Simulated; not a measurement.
# Simulated STM of Co monolayer on Ir(111), started ferromagnetic, part 2 of 3

What would an STM show on Co monolayer on Ir(111), started ferromagnetic at several biases?

Plane-wave DFT, PBE, built-in PAW (the session's first sound run).

So far, work function, upper face (eV): step 2 (relaxation) 4.78.

### 3. Images and spectra

This step: plane-wave DFT, PBE, built-in PAW; Tersoff-Hamann images.

In the Tersoff-Hamann model the current follows the density of the states between the Fermi level and the bias, at the tip's place. That density is a faint tail, so the mesh is dense, empty bands are added and converged tightly, and narrow windows give the spectrum.

Input file input.yaml:

```yaml
crystal:
  lattice:
    - [5.4305800795, 0.0, 0.0]
    - [1.3576450199, 2.3515101531, 0.0]
    - [0.0, 0.0, 25.7265878986]
  atoms:
    - { symbol: Ir, position: [0.33333333, 0.66666667, 0.3303974874] }
    - { symbol: Ir, position: [0.83333333, 0.66666667, 0.3303974874] }
    - { symbol: Ir, position: [0.0, 0.0, 0.4165738992] }
    - { symbol: Ir, position: [0.5, 0.0, 0.4165738992] }
    - { symbol: Ir, position: [0.1666666638, 0.3333333362, 0.5030914125] }
    - { symbol: Ir, position: [0.6666666638, 0.3333333362, 0.5030914125] }
    - { symbol: Ir, position: [0.3333333393, 0.6666666607, 0.5912874553] }
    - { symbol: Ir, position: [0.8333333393, 0.6666666607, 0.5912874553] }
    - { symbol: Co, position: [1.02e-08, -1.02e-08, 0.6700324483], spin: 3.0 }
    - { symbol: Co, position: [0.5000000102, -1.02e-08, 0.6700324483], spin: 3.0 }
magnetization:
  spin_polarized: true
kpoints:
  mp_grid: { grid: [12, 24, 1] }
hamiltonian:
  xc: pbe
scf:
  occupations: { method: fermi_dirac, width: 0.05 }
  convergence: { dr2_threshold: 1.0e-09 }
  n_extra_bands: 22
efield:
  axis: 3
  dipole_correction: true
  ramp_position: 0.97
  ramp_width: 0.06
output:
  band_densities:
    - { e_range: [-0.05, 0] }
    - { e_range: [-0.4, 0] }
    - { e_range: [-1.2, 0] }
    - { e_range: [0, 0.05] }
    - { e_range: [0, 0.4] }
    - { e_range: [0, 1.2] }
    - { e_range: [-2.0, -1.8] }
    - { e_range: [-1.8, -1.6] }
    - { e_range: [-1.6, -1.4] }
    - { e_range: [-1.4, -1.2] }
    - { e_range: [-1.2, -1.0] }
    - { e_range: [-1.0, -0.8] }
    - { e_range: [-0.8, -0.6] }
    - { e_range: [-0.6, -0.4] }
    - { e_range: [-0.4, -0.2] }
    - { e_range: [-0.2, 0.0] }
    - { e_range: [0.0, 0.2] }
    - { e_range: [0.2, 0.4] }
    - { e_range: [0.4, 0.6] }
    - { e_range: [0.6, 0.8] }
    - { e_range: [0.8, 1.0] }
    - { e_range: [1.0, 1.2] }
    - { e_range: [1.2, 1.4] }
    - { e_range: [1.4, 1.6] }
    - { e_range: [1.6, 1.8] }
    - { e_range: [1.8, 2.0] }
  band_residual_tolerance: 0.0001
  dos: { projected: true, e_range: [-5, 4] }
  write_potential: true
  write_density: true
  volumetric_format: npy
```

On the command line:

```bash
$ dft run input.yaml --threads 4 --pin off --max-ram 6144MiB --backend cpu --events-out ev --progress --plain --runs-dir out
```

Numbers of over 12 decimals in the logs are rounded to 6 here.

Output:

```text
[...]
Crystal: 10 atoms, lattice volume = 328.530 Å³
Basis set: ecut = 420 eV, 6423 PW (Γ)
Bands: 107, of which v1, the nominal top of the filled ones, is band 85 counted from 1 (84 counted from 0)
Symmetry: 4 space group operations
k-points: 85 of 288 (time reversal used)
[...]
Starting moments: Σ|m| = 6 μB on 2 of 10 sites
[...]
SCF iter   1: F=—  HF=-105730.978770 eV  |F-HF|=—  |Δ(HF+E_count)|=         —  Δρ=2.70e-2 (↑2.70e-2 ↓2.17e-2)  dr2=8.25e0  dr2_m=1.00e0  M=4.713 μB ∫|m|=5.062 μB  β_m=1.00  ethr=3.10e-3  p=0.000 e·Å  D=5.76e-7 V/Å  ΔV_dip=-0.00 eV  dr2_dipole=3.59e-1  V_vac-E_F(+/−)=6.62/6.62 eV  ⟨swp⟩=7.8  Hψ=80832  notcnv=0  defer=254
[...]
SCF iter  18: F=-105730.835455 eV  HF=-105730.835455 eV  |F-HF|=6.26e-10  |Δ(HF+E_count)|=  4.37e-11  Δρ=3.03e-7 (↑9.55e-8 ↓3.03e-7)  dr2=5.46e-10  dr2_m=7.39e-11  M=3.786 μB ∫|m|=4.771 μB  ethr=1.00e-12  p=0.052 e·Å  D=2.86e-2 V/Å  ΔV_dip=-0.74 eV  dr2_dipole=1.90e-10  V_vac-E_F(+/−)=4.76/5.49 eV  ⟨swp⟩=15.3  Hψ=80483  notcnv=0
SCF 1 converged in 18 iterations: F = -105730.835455 eV  dr2 = 5.46e-10
[...]
solved again in the potential of the output density, not every published eigenvalue holds within its bar: in spin ↑, 1638 eigenvalues moved, the lowest at band 0; the one that moved furthest (k=68, band 1), published at -88.951 eV, moved by -0.00023 eV, against a bar of 0.00014 eV; in spin ↓, 1599 eigenvalues moved, the lowest at band 0; the one that moved furthest (k=68, band 1), published at -86.737 eV, moved by -0 [...]
[...]
NSCF: frozen V_eff on 28 k-points
efield: sawtooth ramp at fractional position 0.9700 (kept from the solve that this one continues, or follows in the run), width 0.0600; the density the first Hamiltonian is built on has a dipole p = 0.052 e·Å; the dipole correction subtracts the counter field D = 2.86e-2 V/Å, which shifts the + side's vacuum level by -0.74 eV against the − side's; the planar-averaged density in the ramp window peaks in size at 8.8e-6 e/Å³
SCF converged after 18 iterations
Magnetization: 3.7859 μB (86.8929 up, 83.1071 down)
Absolute magnetization: 4.7731 μB (∫|ρ↑−ρ↓|, with the PAW one-centre terms)
[...]
Per-site moments (μB) at R_I (Å): [(-0.014284, 1.120057), (-0.014284, 1.120057), (-0.043605, 1.120057), (-0.043605, 1.120057), (-0.085112, 1.120057), (-0.085112, 1.120057), (0.207790, 1.056647), (0.207790, 1.056647), (1.872984, 1.056647), (1.872984, 1.056647)]
Free energy (F): -105730.835455 eV
[...]
Internal energy: -105730.727246 eV  (E = F + TS)
E sigma→0 (E₀):  -105730.781351 eV
Entropy (-TS):   -0.108209 eV (-10.821 meV/atom)
Fermi energy:    7.133835 eV
Dipole field:    D = 0.028642 V/Å  (p = 0.052002 e·Å, saw-weighted, corrected)
Work function:   Φ+ = 4.7567 eV   Φ− = 5.4935 eV
[...]
--- Band table (eV; the first three rows and the last of 170) ---
  k-point 0 ↑: bands = [... 81 lower, 6.3460, 6.3594, 6.6709, 6.7057, 7.1341, 7.1341, 7.1908, 7.3293, ... 18 higher]
  k-point 1 ↑: bands = [... 81 lower, 6.3647, 6.3710, 6.4966, 6.5939, 6.9924, 7.0018, 7.1367, 7.4997, ... 18 higher]
  k-point 2 ↑: bands = [... 81 lower, 6.2638, 6.3650, 6.3916, 6.3919, 6.5767, 6.9903, 7.1434, 7.2241, ... 18 higher]
  k-point 84 ↓: bands = [... 81 lower, 6.9703, 7.4674, 7.4674, 7.9572, 7.9572, 8.1235, 8.1235, 8.4294, ... 18 higher]
--- Band densities, each state counted as filled ---
  window                                       electrons  max residual (eV)  cut levels
  e_range: [-0.05, 0]                0.090278 + 0.354167             3.0e-6           0
  e_range: [-0.4, 0]                 1.534722 + 2.631944             3.0e-6           0
  e_range: [-1.2, 0]                 6.687500 + 8.746528             3.0e-6           0
  e_range: [0, 0.05]                 0.333333 + 0.631944             3.2e-6           0
  e_range: [0, 0.4]                  2.125000 + 3.048611             1.3e-5           0
  e_range: [0, 1.2]                  6.729167 + 9.697917             5.0e-5           0
  e_range: [-2, -1.8]                1.312500 + 0.760417             2.1e-6           0
  e_range: [-1.8, -1.6]              2.083333 + 1.336806             2.0e-6           0
  e_range: [-1.6, -1.4]              1.361111 + 1.000000             2.6e-6           0
  e_range: [-1.4, -1.2]              1.534722 + 1.680556             1.8e-6           0
  e_range: [-1.2, -1]                1.392361 + 1.684028             2.3e-6           0
  e_range: [-1, -0.8]                1.208333 + 1.809028             2.2e-6           0
  e_range: [-0.8, -0.6]              1.434028 + 1.364583             2.4e-6           0
  e_range: [-0.6, -0.4]              1.118056 + 1.256944             2.6e-6           0
  e_range: [-0.4, -0.2]              0.708333 + 1.347222             2.7e-6           0
  e_range: [-0.2, 0]                 0.826389 + 1.284722             3.0e-6           0
  e_range: [0, 0.2]                  1.305556 + 1.871528             1.3e-5           0
  e_range: [0.2, 0.4]                0.819444 + 1.177083             1.1e-5           0
  e_range: [0.4, 0.6]                1.347222 + 1.607639             4.6e-5           0
  e_range: [0.6, 0.8]                1.319444 + 1.871528             5.0e-5           0
  e_range: [0.8, 1]                  0.875000 + 2.315972             4.4e-5           0
  e_range: [1, 1.2]                  1.062500 + 0.854167             3.2e-5           0
  e_range: [1.2, 1.4]                0.343750 + 0.885417             2.8e-5           0
  e_range: [1.4, 1.6]                0.395833 + 0.427083             2.7e-5           0
  e_range: [1.6, 1.8]                0.281250 + 0.218750             1.3e-5           0
  e_range: [1.8, 2]                  0.333333 + 0.395833             1.7e-5           0
```

It took 7 min on 4 threads of Arm Neoverse V2, shared host; peak memory 5.4 GiB; 28 min of CPU time.

Reading the cycles: dr2 is the Hartree energy of the density residual (eV), the measure of convergence; HF is the Harris–Foulkes estimate of the energy, which meets the free energy F at convergence.

Numbers from this step:

```yaml
energy_at_zero_smearing: -105730.7814 eV
total_moment: 3.786 μB
work_function_upper_face: 4.757 eV
work_function_lower_face: 5.494 eV
dipole_along_the_normal: 0.05200 e·Å
decay_constant_at_minus_0p05_v: 1.097 Å⁻¹
decay_constant_at_minus_0p4_v: 1.116 Å⁻¹
decay_constant_at_minus_1p2_v: 1.175 Å⁻¹
decay_constant_at_plus_0p05_v: 1.128 Å⁻¹
decay_constant_at_plus_0p4_v: 1.106 Å⁻¹
decay_constant_at_plus_1p2_v: 1.079 Å⁻¹
step_between_the_vacuum_levels: -0.7369 eV
```

Tip height over the top atom over a1 and a2. Constant current at the density 3.804e-05 e/Å^3, sample bias +0.05 V.

Values in Å, 12 rows by 16 columns, each cell a mean:
```
3.016 3.014 3.007 2.998 2.993 2.996 3.004 3.012 3.016 3.014 3.007 2.998 2.993 2.996 3.004 3.012
3.013 3.013 3.007 2.999 2.992 2.993 2.999 3.007 3.013 3.013 3.007 2.999 2.992 2.993 2.999 3.007
3.008 3.010 3.006 2.999 2.991 2.990 2.994 3.001 3.008 3.010 3.006 2.999 2.991 2.990 2.994 3.001
3.002 3.005 3.003 2.998 2.991 2.988 2.990 2.995 3.002 3.005 3.003 2.998 2.991 2.988 2.990 2.995
2.997 2.999 2.999 2.997 2.992 2.989 2.989 2.992 2.997 2.999 2.999 2.997 2.992 2.989 2.989 2.992
2.994 2.995 2.996 2.995 2.993 2.992 2.991 2.992 2.994 2.995 2.996 2.995 2.993 2.992 2.991 2.992
2.995 2.994 2.993 2.993 2.994 2.995 2.996 2.995 2.995 2.994 2.993 2.993 2.994 2.995 2.996 2.995
2.999 2.995 2.993 2.992 2.995 2.999 3.001 3.001 2.999 2.995 2.993 2.992 2.995 2.999 3.001 3.001
3.004 2.999 2.994 2.992 2.996 3.001 3.006 3.007 3.004 2.999 2.994 2.992 2.996 3.001 3.006 3.007
3.010 3.005 2.998 2.994 2.996 3.002 3.009 3.012 3.010 3.005 2.998 2.994 2.996 3.002 3.009 3.012
3.015 3.009 3.002 2.995 2.995 3.002 3.009 3.015 3.015 3.009 3.002 2.995 2.995 3.002 3.009 3.015
3.017 3.013 3.005 2.997 2.994 2.999 3.008 3.015 3.017 3.013 3.005 2.997 2.994 2.999 3.008 3.015
```
Columns: a1 from 0 to 0.95; rows upwards: a2 from 0 to 0.95.

Tip height over the top atom over a1 and a2. Constant current at the density 2.835e-05 e/Å^3, sample bias +0.05 V, tip polarisation 0.4 along the up spin.

Ten even steps from '_' (2.988 Å) to '@' (3.017 Å):
```
@@@@##++--..::==**%%@@@@##++--..::==**%%
@@@@##++--....--++##@@@@##++--....--++##
%%%%##++--....::==**%%%%##++--....::==**
##%%##++--..__..--++##%%##++--..__..--++
**##**++--..____::==**##**++--..____::==
==++++==--..____..--==++++==--..____..--
--==++==--..______::--==++==--..______::
::--==--::..______..::--==--::..______..
::::----::....____..::::----::....____..
::::::::::::........::::::::::::........
::::::::::::::::::::::::::::::::::::::::
::::::..::::::------::::::..::::::------
--::::....::--======--::::....::--======
==--::....::--==++++==--::....::--==++++
**==--::..::==++******==--::..::==++****
##++==::::::==++######++==::::::==++####
%%##++--::::==**##%%%%##++--::::==**##%%
@@%%++--::::--++%%@@@@%%++--::::--++%%@@
@@%%**==::::--++##@@@@%%**==::::--++##@@
@@@@##==::::::==##@@@@@@##==::::::==##@@
```
Columns: a1 from 0 to 0.95; rows upwards: a2 from 0 to 0.95.

Tip height over the top atom over a1 and a2. Constant current at the density 2.496e-04 e/Å^3, sample bias -0.4 V, tip polarisation 0.4 along the up spin.

Ten even steps from '0' (2.994 Å) to '9' (3.011 Å):
```
99752113689975211368
99752112579975211257
88752101468875210146
77752101257775210125
57652100145765210014
45542100124554210012
24432100012443210001
22222100012222210001
11111100011111110001
11111111111111111111
11000111111100011111
21000122222100012222
21000123442100012344
42100124554210012455
54100125665410012566
75210125777521012577
87410125788741012578
97521125799752112579
98631125799863112579
99742124799974212479
```
Columns: a1 from 0 to 0.95; rows upwards: a2 from 0 to 0.95.

Tip height over the top atom over a1 and a2. Constant current at the density 5.623e-04 e/Å^3, sample bias -1.2 V.

Values in Å, 12 rows by 16 columns, each cell a mean:
```
2.992 2.993 2.997 3.001 3.003 3.002 2.999 2.995 2.992 2.993 2.997 3.001 3.003 3.002 2.999 2.995
2.994 2.994 2.997 3.001 3.004 3.004 3.001 2.998 2.994 2.994 2.997 3.001 3.004 3.004 3.001 2.998
2.996 2.996 2.998 3.001 3.005 3.006 3.004 3.000 2.996 2.996 2.998 3.001 3.005 3.006 3.004 3.000
2.999 2.998 2.998 3.001 3.005 3.006 3.005 3.003 2.999 2.998 2.998 3.001 3.005 3.006 3.005 3.003
3.001 3.000 2.999 3.002 3.004 3.006 3.006 3.004 3.001 3.000 2.999 3.002 3.004 3.006 3.006 3.004
3.002 3.001 3.001 3.001 3.003 3.005 3.005 3.004 3.002 3.001 3.001 3.001 3.003 3.005 3.005 3.004
3.002 3.001 3.001 3.001 3.002 3.003 3.003 3.003 3.002 3.001 3.001 3.001 3.002 3.003 3.003 3.003
3.001 3.001 3.001 3.001 3.001 3.001 3.000 3.000 3.001 3.001 3.001 3.001 3.001 3.001 3.000 3.000
2.998 3.000 3.001 3.001 3.000 2.999 2.998 2.998 2.998 3.000 3.001 3.001 3.000 2.999 2.998 2.998
2.995 2.997 3.000 3.001 3.001 2.998 2.996 2.995 2.995 2.997 3.000 3.001 3.001 2.998 2.996 2.995
2.993 2.996 2.999 3.001 3.001 2.999 2.996 2.993 2.993 2.996 2.999 3.001 3.001 2.999 2.996 2.993
2.992 2.994 2.998 3.001 3.002 3.000 2.997 2.993 2.992 2.994 2.998 3.001 3.002 3.000 2.997 2.993
```
Columns: a1 from 0 to 0.95; rows upwards: a2 from 0 to 0.95.

Density over a1 and a2. Constant height 5 Å over the top atom, sample bias +0.4 V.

Ten even steps from '0' (3.50 × 1e-6 e/Å³) to '9' (3.52 × 1e-6 e/Å³):
```
89986457998998645799
99986336899998633689
99986323699998632369
99986312589998631258
99986201379998620137
89986300268998630026
79986300147998630014
67876310136787631013
56666421135666642113
56666532235666653223
55545553345554555334
66434666566643466656
76533667677653366767
87633678888763367888
99643679999964367999
99864689999986468999
99965679999996567999
99976679999997667999
89986569998998656999
89986568998998656899
```
Columns: a1 from 0 to 0.95; rows upwards: a2 from 0 to 0.95.

The local density of states 4 A over the top atom by energy, zero at the Fermi level; values in e/(Å³ eV):

```
energy (eV)  mean over the cell  over the first top atom  over the second top atom  over Co (atom 9)  over Ir (atom 7)
      -1.90              8.7e-6                   8.6e-6                    8.6e-6            8.6e-6            8.8e-6
      -1.70              1.1e-5                   1.1e-5                    1.1e-5            1.1e-5            1.1e-5
      -1.50              1.4e-5                   1.3e-5                    1.3e-5            1.3e-5            1.4e-5
      -1.30              2.0e-5                   2.0e-5                    2.0e-5            2.0e-5            2.0e-5
      -1.10              1.1e-5                   1.1e-5                    1.1e-5            1.1e-5            1.2e-5
      -0.90              2.7e-5                   2.6e-5                    2.6e-5            2.6e-5            2.8e-5
      -0.70              3.6e-5                   3.5e-5                    3.5e-5            3.5e-5            3.6e-5
      -0.50              5.2e-5                   5.2e-5                    5.2e-5            5.2e-5            5.2e-5
      -0.30              8.6e-5                   8.6e-5                    8.6e-5            8.6e-5            8.6e-5
      -0.10              6.4e-5                   6.4e-5                    6.4e-5            6.4e-5            6.4e-5
      -0.03              4.7e-5                   4.7e-5                    4.7e-5            4.7e-5            4.7e-5
       0.03              8.3e-5                   8.4e-5                    8.4e-5            8.4e-5            8.3e-5
       0.10              1.1e-4                   1.1e-4                    1.1e-4            1.1e-4            1.1e-4
       0.30              5.6e-5                   5.8e-5                    5.8e-5            5.8e-5            5.6e-5
       0.50              8.6e-5                   8.8e-5                    8.8e-5            8.8e-5            8.6e-5
       0.70              7.0e-5                   7.2e-5                    7.2e-5            7.2e-5            6.9e-5
       0.90              8.2e-5                   8.4e-5                    8.4e-5            8.4e-5            8.0e-5
       1.10              1.1e-4                   1.1e-4                    1.1e-4            1.1e-4            1.0e-4
       1.30              5.4e-5                   5.4e-5                    5.4e-5            5.4e-5            5.4e-5
       1.50              1.4e-4                   1.4e-4                    1.4e-4            1.4e-4            1.4e-4
       1.70              8.1e-5                   8.2e-5                    8.2e-5            8.2e-5            8.1e-5
       1.90              2.0e-4                   2.0e-4                    2.0e-4            2.0e-4            1.9e-4
```

Table of spin polarisation of the vacuum states at 4 A by energy, zero at the Fermi level:

```
energy (eV)  mean over the cell  over the first top atom  over the second top atom  over Co (atom 9)  over Ir (atom 7)
      -1.90               0.481                    0.489                     0.489             0.489             0.478
      -1.70              0.0483                   0.0862                    0.0862            0.0862            0.0259
      -1.50            -0.00330                   0.0343                    0.0343            0.0343           -0.0139
      -1.30             -0.0380                  0.00891                   0.00891           0.00891           -0.0571
      -1.10               0.553                    0.635                     0.635             0.635             0.519
      -0.90               0.296                    0.366                     0.366             0.366             0.252
      -0.70               0.591                    0.652                     0.652             0.652             0.559
      -0.50              -0.388                   -0.373                    -0.373            -0.373            -0.398
      -0.30              -0.336                   -0.330                    -0.330            -0.330            -0.340
      -0.10               0.103                    0.108                     0.108             0.108            0.0990
      -0.03              -0.973                   -0.977                    -0.977            -0.977            -0.973
       0.03              -0.703                   -0.703                    -0.703            -0.703            -0.704
       0.10              -0.513                   -0.513                    -0.513            -0.513            -0.513
       0.30             -0.0747                  -0.0842                   -0.0842           -0.0842           -0.0675
       0.50              0.0128                  0.00336                   0.00336           0.00336            0.0183
       0.70              -0.378                   -0.392                    -0.392            -0.392            -0.370
       0.90               0.367                    0.336                     0.336             0.336             0.384
       1.10             -0.0872                  -0.0850                   -0.0850           -0.0850           -0.0883
       1.30               0.440                    0.440                     0.440             0.440             0.442
       1.50             -0.0912                  -0.0875                   -0.0875           -0.0875           -0.0934
       1.70              0.0862                   0.0921                    0.0921            0.0921            0.0821
       1.90              0.0284                   0.0309                    0.0309            0.0309            0.0265
```

States from -0.4 to 0 eV. Table of planar mean of the window's density by height over the top atom:

| height over the top atom (Å) | planar mean of the window's density (e/Å³) |
| --- | --- |
| 1.50 | 0.00501 |
| 1.75 | 0.00324 |
| 2.00 | 0.00202 |
| 2.25 | 0.00124 |
| 2.50 | 7.5e-4 |
| 2.75 | 4.5e-4 |
| 3.00 | 2.7e-4 |
| 3.25 | 1.6e-4 |
| 3.50 | 9.0e-5 |
| 3.75 | 5.2e-5 |
| 4.00 | 3.0e-5 |
| 4.25 | 1.7e-5 |
| 4.50 | 9.7e-6 |
| 4.75 | 5.4e-6 |
| 5.00 | 3.1e-6 |
| 5.25 | 1.7e-6 |
| 5.50 | 9.6e-7 |
| 5.75 | 5.3e-7 |
| 6.00 | 3.0e-7 |
| 6.25 | 1.7e-7 |
| 6.50 | 9.2e-8 |
| 6.75 | 5.1e-8 |

Projected DOS per atom over height of the atomic layer and energy from the Fermi level. Layers: Ir2 Ir2 Ir2 Ir2 Co2 from below.

Ten even steps from '_' (0.12 states/eV) to '@' (2.96 states/eV), each cell a mean:
```
__________
__________
__________
__________
__________
..________
....::....
--======**
====----++
==--::--++
--::::::==
==--::--%%
==----==%%
==::----%%
==::--::**
==::::--@@
**::----%%
**==++----
==++====..
====++==::
::----==..
------==..
```
Columns: height of the atomic layer (Å) from 8.5 to 17.2 (not evenly spaced); rows upwards: energy from the Fermi level (eV) from -4.97 to 3.92.

Spin density in the ca plane at fractional y = 0.000, with atoms of Ir and Co within 0.2 Å of it.

Values in e/Å³, 8 rows by 16 columns, each cell a mean:
```
0.0 0.0 0.0 0.0 0.0 0.0 0.0 0.0 0.3 1.1 0.0 0.0 0.0 0.0 0.0 0.0
0.0 0.0 0.0 0.0 0.0 0.0 0.0 0.0 0.0 0.0 0.0 0.0 0.0 0.0 0.0 0.0
0.0 0.0 0.0 0.0 0.0 0.0 0.0 0.0 0.0 0.1 0.0 0.0 0.0 0.0 0.0 0.0
0.0 0.0 0.0 0.0 0.0 0.0 0.0 0.0 0.6 2.1 0.0 0.0 0.0 0.0 0.0 0.0
0.0 0.0 0.0 0.0 0.0 0.0 0.0 0.0 0.3 1.1 0.0 0.0 0.0 0.0 0.0 0.0
0.0 0.0 0.0 0.0 0.0 0.0 0.0 0.0 0.0 0.0 0.0 0.0 0.0 0.0 0.0 0.0
0.0 0.0 0.0 0.0 0.0 0.0 0.0 0.0 0.0 0.1 0.0 0.0 0.0 0.0 0.0 0.0
0.0 0.0 0.0 0.0 0.0 0.0 0.0 0.0 0.6 2.1 0.0 0.0 0.0 0.0 0.0 0.0
```
Columns run along c (16.0 Å, from fractional 0.32 to 0.94 of the cell), rows up along a (5.4 Å). Atoms in or near the plane, at fractional coordinates: Ir at (0.42, 0.00), Ir at (0.42, 0.50), Co at (0.67, 0.00), Co at (0.67, 0.50).

(Part 2 of 3 ends here.)

[Logs are printed without paths, hosts, clocks, repeated set-up lines and the standing remarks that a program may print on its own settings, such as how far it seeks lower states.]

[Hosts, paths, dates, database ids (printed as entryN), source tags and the programs' standing remarks are cut or masked in the printed files.]
